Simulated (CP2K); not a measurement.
Consider oxalic acid at its PBE geometry (Å).

```xyz
8

O    -0.9987    0.9050   -1.1730
C    -0.7358    0.2545   -0.0056
O    -1.5363    0.0936    0.8957
C     0.7356   -0.2545    0.0059
O     0.9990   -0.9051    1.1730
O     1.5358   -0.0934   -0.8956
H    -1.9358    1.1869   -1.1087
H     1.9361   -1.1870    1.1082
```

Method: CP2K XAS_TDP, all-electron GAPW, PBEh(45%), aug-cc-pVDZ, TDA, no relativity.

**Question.** Predict the bright core excitations at the O K edge.

Leading lines: O1 529.75 eV and O3 526.74 eV. The leading line of an atom is its first one with 35 % of the strongest within 2.5 eV of its lowest line over the strength cut. 

The first six lines of each atom with a strength over 0.0015:

| atom | energy (eV) | states | strength, one atom |
| --- | --- | --- | --- |
| O1 (bonded to C and H), 2 alike | 529.75 | 1 | 0.0139 |
|  | 531.69 | 1 | 0.0214 |
|  | 533.99 | 1 | 0.0045 |
|  | 534.13 | 1 | 0.0198 |
|  | 534.41 | 1 | 0.0071 |
|  | 534.86 | 1 | 0.0017 |
| O3 (bonded to C), 2 alike | 526.74 | 1 | 0.0386 |
|  | 531.83 | 1 | 0.0027 |
|  | 532.99 | 1 | 0.0048 |
|  | 533.86 | 1 | 0.0032 |
|  | 534.58 | 1 | 0.0034 |
|  | 534.80 | 1 | 0.0033 |

Lines are vertical, at one geometry, with no vibrational structure. Without a correction of the core level, line positions, and the gaps between valence and Rydberg lines, follow the share of exact exchange. At this level such K lines come out 3 to 6 eV under measured ones. These values hold no scalar relativity, about 0.4 eV for O 1s. Rydberg lines, and the discretised continuum above threshold, depend on the basis and the box.

Run time: 38 s on 4 threads of Arm Neoverse V1, shared host (CP2K, core-level spectrum, PBEh(45%), all-electron, C2H2O4, 8 atoms, basis aug-cc-pVDZ).

[Banner, clock and machine lines of the logs are left out without a mark of their own.]

[Logs are printed without paths, hosts, clocks, repeated set-up lines and the standing remarks that a program may print on its own settings, such as how far it seeks lower states.]

[Hosts, paths, dates, database ids (printed as entryN), source tags and the programs' standing remarks are cut or masked in the printed files.]
